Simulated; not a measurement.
# F on W(100): change of the work function

How does F on the hollow site change the work function of W(100) as the layer fills?

Main program and level: unnamed code; plane-wave DFT, PBE, built-in PAW.

### 1. The structure

The cell holds 5 atoms: 5 W. Cell: a = 3.160 Å, b = 3.160 Å, c = 24.320 Å, α = 90.0°, β = 90.0°, γ = 90.0°. Vacuum lies along c.

Structure file:

```cif
data_structure
_symmetry_space_group_name_H-M 'P 1'
_symmetry_Int_Tables_number 1
_cell_length_a 3.1600
_cell_length_b 3.1600
_cell_length_c 24.3200
_cell_angle_alpha 90.000
_cell_angle_beta 90.000
_cell_angle_gamma 90.000
_cell_volume 242.85
loop_
_atom_site_label
_atom_site_type_symbol
_atom_site_fract_x
_atom_site_fract_y
_atom_site_fract_z
_atom_site_occupancy
W1 W 0.00000 0.00000 0.37007 1
W2 W 0.50000 0.50000 0.43503 1
W3 W 0.00000 0.00000 0.50000 1
W4 W 0.50000 0.50000 0.56497 1
W5 W 0.00000 0.00000 0.62993 1
```

### 2. The clean slab

The bare slab comes first, as the zero from which every change is counted. The two lowest layers are held at bulk places and the upper ones relax. The dipole correction removes the false field that a one-sided slab makes across the periodic vacuum, so each face gets a flat vacuum level of its own.

input.yaml

```yaml
crystal:
  lattice:
    - [3.16, 0.0, 0.0]
    - [0.0, 3.16, 0.0]
    - [0.0, 0.0, 24.32]
  atoms:
    - { symbol: W, position: [0.0, 0.0, 0.3700657895] }
    - { symbol: W, position: [0.5, 0.5, 0.4350328947] }
    - { symbol: W, position: [0.0, 0.0, 0.5] }
    - { symbol: W, position: [0.5, 0.5, 0.5649671053] }
    - { symbol: W, position: [0.0, 0.0, 0.6299342105] }
kpoints:
  mp_grid: { grid: [12, 12, 1] }
hamiltonian:
  xc: pbe
scf:
  occupations: { method: fermi_dirac, width: 0.1 }
  convergence: { dr2_threshold: 1.0e-08 }
efield:
  axis: 3
  dipole_correction: true
  ramp_position: 0.97
  ramp_width: 0.06
relax:
  f_tol: 0.02
  max_steps: 60
  constraints: [{ sites: [0, 1] }]
output:
  write_potential: true
  write_density: true
  volumetric_format: npy
```

Started as:

```sh
dft run input.yaml --threads 4 --pin off --max-ram 6144MiB --backend cpu --events-out ev --progress --plain --runs-dir out
```

Numbers of over 12 decimals in the logs are rounded to 6 here.

What it wrote:

```text
Engine: dft, x86_64-unknown-linux-gnu
Pseudopotentials: kind: paw
Pseudopotential: W, paw, valence charge 14, recommended cutoff 420 eV (normal), W.paw
Functional definition: PBE
  parameter kappa = 0.804
  parameter beta = 0.066725
  exchange = pbe_x(kappa = kappa, mu = beta*pi^2/3)
  correlation = pbe_c(beta = beta)
Crystal: 5 atoms, lattice volume = 242.850 Å³
Basis set: ecut = 420 eV, 4785 PW (Γ), exchange–correlation on 48×48×360 points (8 copies of the dense FFT grid, shifted against one another)
Bands: 42, of which v1, the nominal top of the filled ones, is band 35 counted from 1 (34 counted from 0)
Symmetry: 8 space group operations
k-points: 28 of 144
Non-local potential: W, projectors of the file, l = 0: 3, l = 1: 2, l = 2: 2, l = 3: 1
PAW form: soft (Blöchl's): semilocal exchange-correlation on the pseudo side does not see the compensation charge
PAW one-centre angular grid: W, 590 points (default); XC on 64 Gauss nodes
Initial density: superposition of atomic densities (neutral atoms: chi_scale 0, normalization atom), corrected by the library's trained network
Initial wavefunctions: pseudopotential atomic-orbital guess
Functional: x = pbe(κ = 0.804, μ = 0.219515), c = pbe(β = 0.066725)
SCF iter   1: F=—  HF=-51918.951096 eV  |F-HF|=—  |Δ(HF+E_count)|=         —  Δρ=5.95e-3  dr2=2.55e-1  ethr=1.77e-3  p=0.000 e·Å  D=1.75e-13 V/Å  ΔV_dip=-0.00 eV  dr2_dipole=1.36e-7  V_vac-E_F(+/−)=4.35/4.35 eV  ⟨swp⟩=8.6  Hψ=5700  notcnv=0
efield: sawtooth ramp at fractional position 0.9700 (set: `efield.ramp_position`, or a place that a band, a saddle search or an elastic batch's reference lends), width 0.0600; the density the first Hamiltonian is built on has a dipole p = 0.000 e·Å; the dipole correction subtracts the counter field D = 1.75e-13 V/Å, which shifts the + side's vacuum level by -0.00 eV against the − side's; the planar-averaged density in the ramp window peaks in size at 1.3e-5 e/Å³
preconditioner: auto → LDOS  [metal: Δε(μ)=0.012 eV  Ē_g=4.218 eV  σ=0.100 eV  W_gap=0.03  n_scr=44 (ndim 8)  ℏωp=13.1 eV  f_vac=0.578  D(μ)=6.08/eV (n_scr^D=36)  β→1.0]
SCF iter   2: F=—  HF=-51918.934205 eV  |F-HF|=—  |Δ(HF+E_count)|=   1.69e-2  Δρ=4.40e-3  dr2=1.09e-1  ethr=3.64e-4  p=0.000 e·Å  D=4.17e-6 V/Å  ΔV_dip=-0.00 eV  dr2_dipole=3.08e-7  V_vac-E_F(+/−)=4.26/4.26 eV  ⟨swp⟩=2.3  Hψ=2028  notcnv=0
SCF iter   3: F=—  HF=-51918.923000 eV  |F-HF|=—  |Δ(HF+E_count)|=   1.12e-2  Δρ=1.09e-3  dr2=7.42e-3  ethr=1.56e-4  p=0.000 e·Å  D=2.29e-6 V/Å  ΔV_dip=-0.00 eV  dr2_dipole=1.80e-8  V_vac-E_F(+/−)=4.26/4.26 eV  ⟨swp⟩=2.0  Hψ=1782  notcnv=0
SCF iter   4: F=—  HF=-51918.923163 eV  |F-HF|=—  |Δ(HF+E_count)|=   1.63e-4  Δρ=3.17e-4  dr2=3.30e-4  ethr=1.06e-5  p=0.000 e·Å  D=1.72e-6 V/Å  ΔV_dip=-0.00 eV  dr2_dipole=1.10e-9  V_vac-E_F(+/−)=4.24/4.24 eV  ⟨swp⟩=2.3  Hψ=1596  notcnv=0
SCF iter   5: F=—  HF=-51918.923250 eV  |F-HF|=—  |Δ(HF+E_count)|=   8.72e-5  Δρ=1.24e-4  dr2=3.15e-5  ethr=4.72e-7  p=0.000 e·Å  D=1.00e-6 V/Å  ΔV_dip=-0.00 eV  dr2_dipole=1.10e-10  V_vac-E_F(+/−)=4.23/4.23 eV  ⟨swp⟩=3.1  Hψ=2006  notcnv=0
SCF iter   6: F=—  HF=-51918.923288 eV  |F-HF|=—  |Δ(HF+E_count)|=   3.79e-5  Δρ=4.16e-5  dr2=4.77e-6  ethr=4.50e-8  p=0.000 e·Å  D=2.04e-7 V/Å  ΔV_dip=-0.00 eV  dr2_dipole=2.62e-12  V_vac-E_F(+/−)=4.23/4.23 eV  ⟨swp⟩=2.6  Hψ=2048  notcnv=0
SCF iter   7: F=—  HF=-51918.923579 eV  |F-HF|=—  |Δ(HF+E_count)|=   2.92e-4  Δρ=1.09e-5  dr2=2.41e-7  ethr=6.81e-9  p=0.000 e·Å  D=5.52e-8 V/Å  ΔV_dip=-0.00 eV  dr2_dipole=5.97e-12  V_vac-E_F(+/−)=4.23/4.23 eV  ⟨swp⟩=3.0  Hψ=2272  notcnv=0
SCF iter   8: F=—  HF=-51918.923580 eV  |F-HF|=—  |Δ(HF+E_count)|=   8.24e-7  Δρ=2.94e-6  dr2=3.53e-8  ethr=3.45e-10  p=0.000 e·Å  D=1.23e-9 V/Å  ΔV_dip=-0.00 eV  dr2_dipole=2.46e-13  V_vac-E_F(+/−)=4.23/4.23 eV  ⟨swp⟩=3.1  Hψ=2338  notcnv=0
SCF iter   9: F=-51918.923580 eV  HF=-51918.923580 eV  |F-HF|=8.21e-9  |Δ(HF+E_count)|=   5.96e-8  Δρ=8.66e-7  dr2=5.36e-9  ethr=1.43e-11  p=-0.000 e·Å  D=-1.94e-8 V/Å  ΔV_dip=0.00 eV  dr2_dipole=1.36e-12  V_vac-E_F(+/−)=4.23/4.23 eV  ⟨swp⟩=11.4  Hψ=9033  notcnv=0
SCF 1 converged in 9 iterations: F = -51918.923580 eV  dr2 = 5.36e-9
  greatest PAW one-centre occupation: 1.000 electrons in one spin orbital (limit 2), on the W atom at site 0 (counted from 0), in its partial waves of l = 0
relax step   1: F+E_penalty+E_count = -51918.92358024 eV  Δ(F+E_penalty+E_count) = +0.000e0 eV  max|allowed force component| = 1.592e0 eV/Å  Δτ_max = 0.0000 Å  (9 SCF iters, accepted)
Initial density: handed on by an earlier stage of this run
Initial wavefunctions: those handed on with the density
SCF iter   1: F=—  HF=-51918.860676 eV  |F-HF|=—  |Δ(HF+E_count)|=         —  Δρ=1.54e-2  dr2=6.16e0  ethr=3.10e-3  p=-0.000 e·Å  D=-1.58e-7 V/Å  ΔV_dip=0.00 eV  dr2_dipole=1.87e0  V_vac-E_F(+/−)=4.30/4.30 eV  ⟨swp⟩=6.5  Hψ=3751  notcnv=0
efield: sawtooth ramp at fractional position 0.9700 (set: `efield.ramp_position`, or a place that a band, a saddle search or an elastic batch's reference lends), width 0.0600; the density the first Hamiltonian is built on has a dipole p = -0.000 e·Å; the dipole correction subtracts the counter field D = -1.58e-7 V/Å, which shifts the + side's vacuum level by +0.00 eV against the − side's; the planar-averaged density in the ramp window peaks in size at 1.5e-6 e/Å³
preconditioner: auto → LDOS  [metal: Δε(μ)=0.006 eV  Ē_g=4.379 eV  σ=0.100 eV  W_gap=0.01  n_scr=44 (ndim 8)  ℏωp=13.1 eV  f_vac=0.587  D(μ)=5.24/eV (n_scr^D=14)  β→1.0]
SCF iter   2: F=—  HF=-51918.713987 eV  |F-HF|=—  |Δ(HF+E_count)|=   1.47e-1  Δρ=5.16e-3  dr2=4.47e-1  ethr=3.10e-3  p=0.010 e·Å  D=7.11e-3 V/Å  ΔV_dip=-0.17 eV  dr2_dipole=4.53e-2  V_vac-E_F(+/−)=4.02/4.20 eV  ⟨swp⟩=2.5  Hψ=1825  notcnv=0
SCF iter   3: F=—  HF=-51918.691291 eV  |F-HF|=—  |Δ(HF+E_count)|=   2.27e-2  Δρ=2.17e-3  dr2=7.74e-2  ethr=6.38e-4  p=0.001 e·Å  D=9.34e-4 V/Å  ΔV_dip=-0.02 eV  dr2_dipole=4.37e-3  V_vac-E_F(+/−)=4.21/4.23 eV  ⟨swp⟩=2.5  Hψ=1825  notcnv=0
SCF iter   4: F=—  HF=-51918.684661 eV  |F-HF|=—  |Δ(HF+E_count)|=   6.63e-3  Δρ=4.62e-4  dr2=2.96e-3  ethr=1.11e-4  p=0.004 e·Å  D=2.87e-3 V/Å  ΔV_dip=-0.07 eV  dr2_dipole=7.96e-4  V_vac-E_F(+/−)=4.16/4.23 eV  ⟨swp⟩=2.2  Hψ=1741  notcnv=0
SCF iter   5: F=—  HF=-51918.684364 eV  |F-HF|=—  |Δ(HF+E_count)|=   2.97e-4  Δρ=1.49e-4  dr2=1.60e-4  ethr=4.23e-6  p=0.004 e·Å  D=3.15e-3 V/Å  ΔV_dip=-0.08 eV  dr2_dipole=3.00e-6  V_vac-E_F(+/−)=4.15/4.23 eV  ⟨swp⟩=2.4  Hψ=1933  notcnv=0
[...]
SCF iter   5: F=—  HF=-51919.034444 eV  |F-HF|=—  |Δ(HF+E_count)|=   9.55e-5  Δρ=1.12e-4  dr2=5.69e-5  ethr=4.38e-7  p=0.007 e·Å  D=5.15e-3 V/Å  ΔV_dip=-0.13 eV  dr2_dipole=1.35e-6  V_vac-E_F(+/−)=4.13/4.25 eV  ⟨swp⟩=3.0  Hψ=2336  notcnv=0
SCF iter   6: F=—  HF=-51919.034436 eV  |F-HF|=—  |Δ(HF+E_count)|=   8.51e-6  Δρ=3.86e-5  dr2=9.60e-6  ethr=8.13e-8  p=0.007 e·Å  D=5.01e-3 V/Å  ΔV_dip=-0.12 eV  dr2_dipole=2.38e-6  V_vac-E_F(+/−)=4.13/4.25 eV  ⟨swp⟩=2.0  Hψ=1754  notcnv=0
SCF iter   7: F=—  HF=-51919.034732 eV  |F-HF|=—  |Δ(HF+E_count)|=   2.97e-4  Δρ=1.68e-5  dr2=1.14e-6  ethr=1.37e-8  p=0.006 e·Å  D=4.83e-3 V/Å  ΔV_dip=-0.12 eV  dr2_dipole=2.79e-7  V_vac-E_F(+/−)=4.13/4.25 eV  ⟨swp⟩=2.3  Hψ=1674  notcnv=0
SCF iter   8: F=—  HF=-51919.034732 eV  |F-HF|=—  |Δ(HF+E_count)|=   3.20e-7  Δρ=6.21e-6  dr2=1.03e-7  ethr=1.62e-9  p=0.006 e·Å  D=4.79e-3 V/Å  ΔV_dip=-0.12 eV  dr2_dipole=1.64e-10  V_vac-E_F(+/−)=4.13/4.25 eV  ⟨swp⟩=2.5  Hψ=1992  notcnv=0
SCF iter   9: F=—  HF=-51919.034733 eV  |F-HF|=—  |Δ(HF+E_count)|=   1.32e-7  Δρ=2.56e-6  dr2=3.69e-8  ethr=1.43e-11  p=0.006 e·Å  D=4.77e-3 V/Å  ΔV_dip=-0.12 eV  dr2_dipole=6.28e-10  V_vac-E_F(+/−)=4.13/4.25 eV  ⟨swp⟩=12.2  Hψ=9834  notcnv=0
SCF iter  10: F=-51919.034733 eV  HF=-51919.034733 eV  |F-HF|=8.20e-9  |Δ(HF+E_count)|=   8.29e-9  Δρ=7.82e-7  dr2=2.92e-9  ethr=1.43e-11  p=0.006 e·Å  D=4.77e-3 V/Å  ΔV_dip=-0.12 eV  dr2_dipole=2.49e-11  V_vac-E_F(+/−)=4.13/4.25 eV  ⟨swp⟩=9.2  Hψ=8754  notcnv=0
SCF 3 converged in 10 iterations: F = -51919.034733 eV  dr2 = 2.92e-9
relax step   3: F+E_penalty+E_count = -51919.03473260 eV  Δ(F+E_penalty+E_count) = -1.112e-1 eV  max|allowed force component| = 2.016e-1 eV/Å  Δτ_max = 0.0990 Å  (10 SCF iters, accepted)
SCF iter   1: F=—  HF=-51919.036585 eV  |F-HF|=—  |Δ(HF+E_count)|=         —  Δρ=7.31e-4  dr2=7.74e-3  ethr=3.62e-4  p=0.006 e·Å  D=4.77e-3 V/Å  ΔV_dip=-0.12 eV  dr2_dipole=1.41e-3  V_vac-E_F(+/−)=4.13/4.25 eV  ⟨swp⟩=1.9  Hψ=1723  notcnv=0
efield: sawtooth ramp at fractional position 0.9700 (set: `efield.ramp_position`, or a place that a band, a saddle search or an elastic batch's reference lends), width 0.0600; the density the first Hamiltonian is built on has a dipole p = 0.006 e·Å; the dipole correction subtracts the counter field D = 4.77e-3 V/Å, which shifts the + side's vacuum level by -0.12 eV against the − side's; the planar-averaged density in the ramp window peaks in size at 2.1e-6 e/Å³
preconditioner: auto → LDOS  [metal: Δε(μ)=0.017 eV  Ē_g=4.256 eV  σ=0.100 eV  W_gap=0.04  n_scr=44 (ndim 8)  ℏωp=13.1 eV  f_vac=0.581  D(μ)=6.09/eV (n_scr^D=36)  β→1.0]
SCF iter   2: F=—  HF=-51919.036460 eV  |F-HF|=—  |Δ(HF+E_count)|=   1.25e-4  Δρ=4.41e-4  dr2=2.28e-3  ethr=1.11e-5  p=0.006 e·Å  D=4.44e-3 V/Å  ΔV_dip=-0.11 eV  dr2_dipole=2.62e-5  V_vac-E_F(+/−)=4.14/4.25 eV  ⟨swp⟩=2.0  Hψ=1771  notcnv=0
SCF iter   3: F=—  HF=-51919.036277 eV  |F-HF|=—  |Δ(HF+E_count)|=   1.83e-4  Δρ=1.27e-4  dr2=1.73e-4  ethr=3.26e-6  p=0.006 e·Å  D=4.65e-3 V/Å  ΔV_dip=-0.11 eV  dr2_dipole=2.40e-8  V_vac-E_F(+/−)=4.14/4.25 eV  ⟨swp⟩=2.1  Hψ=1634  notcnv=0
SCF iter   4: F=—  HF=-51919.036254 eV  |F-HF|=—  |Δ(HF+E_count)|=   2.39e-5  Δρ=2.81e-5  dr2=2.75e-6  ethr=2.47e-7  p=0.006 e·Å  D=4.59e-3 V/Å  ΔV_dip=-0.11 eV  dr2_dipole=2.07e-8  V_vac-E_F(+/−)=4.14/4.25 eV  ⟨swp⟩=3.1  Hψ=1951  notcnv=0
SCF iter   5: F=—  HF=-51919.036537 eV  |F-HF|=—  |Δ(HF+E_count)|=   2.84e-4  Δρ=1.20e-5  dr2=5.50e-7  ethr=3.93e-9  p=0.006 e·Å  D=4.56e-3 V/Å  ΔV_dip=-0.11 eV  dr2_dipole=7.34e-9  V_vac-E_F(+/−)=4.14/4.25 eV  ⟨swp⟩=2.9  Hψ=2275  notcnv=0
SCF iter   6: F=—  HF=-51919.036538 eV  |F-HF|=—  |Δ(HF+E_count)|=   4.48e-7  Δρ=5.05e-6  dr2=1.34e-7  ethr=7.86e-10  p=0.006 e·Å  D=4.56e-3 V/Å  ΔV_dip=-0.11 eV  dr2_dipole=2.26e-9  V_vac-E_F(+/−)=4.14/4.25 eV  ⟨swp⟩=2.3  Hψ=1807  notcnv=0
SCF iter   7: F=—  HF=-51919.036538 eV  |F-HF|=—  |Δ(HF+E_count)|=   1.56e-7  Δρ=1.70e-6  dr2=1.87e-8  ethr=1.91e-10  p=0.006 e·Å  D=4.56e-3 V/Å  ΔV_dip=-0.11 eV  dr2_dipole=2.65e-10  V_vac-E_F(+/−)=4.14/4.25 eV  ⟨swp⟩=2.4  Hψ=1681  notcnv=0
SCF iter   8: F=-51919.036538 eV  HF=-51919.036538 eV  |F-HF|=8.22e-10  |Δ(HF+E_count)|=   2.06e-8  Δρ=2.86e-7  dr2=4.82e-10  ethr=1.43e-11  p=0.006 e·Å  D=4.56e-3 V/Å  ΔV_dip=-0.11 eV  dr2_dipole=4.91e-11  V_vac-E_F(+/−)=4.14/4.25 eV  ⟨swp⟩=11.2  Hψ=8810  notcnv=0
SCF 4 converged in 8 iterations: F = -51919.036538 eV  dr2 = 4.82e-10
relax step   4: F+E_penalty+E_count = -51919.03653794 eV  Δ(F+E_penalty+E_count) = -1.805e-3 eV  max|allowed force component| = 1.013e-2 eV/Å  Δτ_max = 0.0132 Å  (8 SCF iters, accepted)
NSCF: frozen V_eff on 28 k-points
the band table was solved once a step of the walk had ended and its energy, with any forces and stress, was formed, with the checks that follow a solve (5699 applications of the Hamiltonian). They found nothing against the state; the energy, forces and stress were not computed again (output.eigenvalues in the input reference)
WARN: The output density's exchange-correlation potential varies sharply where the density is thin. Do not read a vacuum level from v_tot or v_xc, or from such a field of the output density. On a cell that repeats whose density bears no net charge and no dipole along the vacuum's axis use v_es (v_loc + v_h of the components); under efield.dipole_correction with no amplitude use v_es + v_field, which holds any externa [...]
SCF converged after 8 iterations
Free energy (F): -51919.036538 eV
Harris-Foulkes:  -51919.036538 eV  (|F-HF|=8.22e-10)
Internal energy: -51918.841452 eV  (E = F + TS)
E sigma→0 (E₀):  -51918.938995 eV
Entropy (-TS):   -0.195086 eV (-39.017 meV/atom)
Fermi energy:    4.625999 eV
Dipole field:    D = 0.004553 V/Å  (p = 0.006111 e·Å, saw-weighted, corrected)
Work function:   Φ+ = 4.1402 eV   Φ− = 4.2509 eV
Levels:          The Fermi level and band energies are counted from a zero that moves with the ramp; work functions are not
--- Per-component energies (eV) ---
  E_band       = -1645.874116
  E_kinetic    = 2239.392052
  E_local      = -86026.431522  (includes V_loc(G=0)·N_el)
  E_nonlocal   = 8.030762
  E_hartree    = 41971.393688
  E_xc         = -1327.462600
  E_vxc        = -1184.410985  (∫ρ·V_xc dr)
  E_paw        = -42812.968297  (= ΣΔE_a)
  E_vpaw       = -625.239658  (= ΣTr[D̂ρ^β])
  E_aug_tail   = -0.000292  (compensation charges beyond the density's cutoff)
  E_efield     = 0.000014  (sawtooth field / dipole correction)
  E_vefield    = 0.001484  (∫n·V_field dr)
  E_ewald      = 34029.204743
  E_smearing   = -0.195086  (= −TS)
  E_closure    = -0.000000  (closes the sum)
  Σ components = -51919.036538   (vs F -51919.036538, Δ=0.00e0)
--- Forces (eV/Å), atoms counted from 1 ---
  atom   1  W      0.00000000    -0.00000000     1.17619821
  atom   2  W     -0.00000000     0.00000000    -1.16365804
  atom   3  W      0.00000000     0.00000000     0.00643864
  atom   4  W     -0.00000000    -0.00000000    -0.00883332
  atom   5  W     -0.00000000     0.00000000    -0.01013388
  max |Σ_I F_I| component: 1.16e-5 eV/Å
--- Band table (eV; the first three rows and the last of 28) ---
  k-point 0: bands = [... 31 lower, 3.9668, 3.9668, 4.2629, 4.3964, 4.5526, 4.7209, 4.7256, 4.7256, ... 3 higher]
  k-point 1: bands = [... 31 lower, 3.9951, 4.0760, 4.0848, 4.3099, 4.4402, 4.6657, 5.2346, 5.2855, ... 3 higher]
  k-point 2: bands = [... 31 lower, 3.8308, 3.8974, 3.9275, 4.0569, 4.7980, 5.0730, 5.4757, 5.6383, ... 3 higher]
  k-point 27: bands = [... 31 lower, 3.6812, 3.6812, 6.3929, 6.3929, 6.4506, 6.5904, 7.0051, 7.0051, ... 3 higher]
--- Relaxed structure (4 steps of the walk, 3 accepted, 0 SCFs on fresh bases) ---
  F+E_penalty+E_count = -51919.03653794 eV   max|allowed force component| = 1.013e-2 eV/Å
  atoms:
    - { symbol: W, position: [0.0, 0.0, 0.3700657895] }
    - { symbol: W, position: [0.500000, 0.500000, 0.435033] }
    - { symbol: W, position: [0, 0, 0.499966] }
    - { symbol: W, position: [0.500000, 0.500000, 0.567590] }
    - { symbol: W, position: [-5.27492653812538e-18, 0, 0.626407] }
```

The job ended after 31 s (4 threads of Intel Xeon Platinum 8259CL at 2.50GHz (Skylake/Cascade Lake), shared host; peak memory 0.69 GiB).

The steps of the relaxation:

```
step  energy less that of the first step (eV)  largest force component (eV/Å)
   1                                   0.0000                          1.5923
   2                                   0.2389                          2.9711
   3                                  -0.1112                          0.2016
   4                                  -0.1130                          0.0101
```

Relaxation step 2 was tried and not accepted.

Forces are held to the 8 operations that the run works with; a distortion that breaks them can't arise in this run.

The atoms that moved most (Å):

```
atom     dx     dy      dz  length
  W5  0.000  0.000  -0.086   0.086
  W4  0.000  0.000   0.064   0.064
```

Numbers from this step:

| Item | Value |
| --- | --- |
| energy at zero smearing | -51918.9390 eV |
| work function, upper face | 4.140 eV |
| work function, lower face | 4.251 eV |
| dipole along the normal | 0.006111 e·Å |
| step between the vacuum levels | -0.1107 eV |

Running mean over 1.58 Å of the planar mean; the ramp of the sawtooth is left out. Electron's electrostatic potential energy less the Fermi level against z:

```
z (Å)  electron's electrostatic potential energy less the Fermi level (eV)
    3                                                                 4.25
    4                                                                 4.25
    5                                                                 4.24
    6                                                                 4.16
    7                                                                 3.41
    8                                                                -2.58
    9                                                                -11.3
   10                                                                -12.4
   11                                                                -12.6
   12                                                                -12.6
   13                                                                -12.0
   14                                                                -13.4
   15                                                                -13.0
   16                                                                -5.21
   17                                                                 2.77
   18                                                                 3.99
   19                                                                 4.12
   20                                                                 4.14
   21                                                                 4.14
```

The relaxation took 4 steps and lowered the energy by 0.11 eV; the largest force on the free atoms ends at 0.010 eV/Å.

The work function of the upper face is 4.14 eV.

(Part 1 of 3 ends here.)

[Logs are printed without paths, hosts, clocks, repeated set-up lines and the standing remarks that a program may print on its own settings, such as how far it seeks lower states.]

[Hosts, paths, dates, database ids (printed as entryN), source tags and the programs' standing remarks are cut or masked in the printed files.]

[Maps of the electrostatic potential energy from the program leave out the sawtooth potential of an applied field or a dipole correction, so their vacuum need not be flat; planar profiles and work functions include it.]
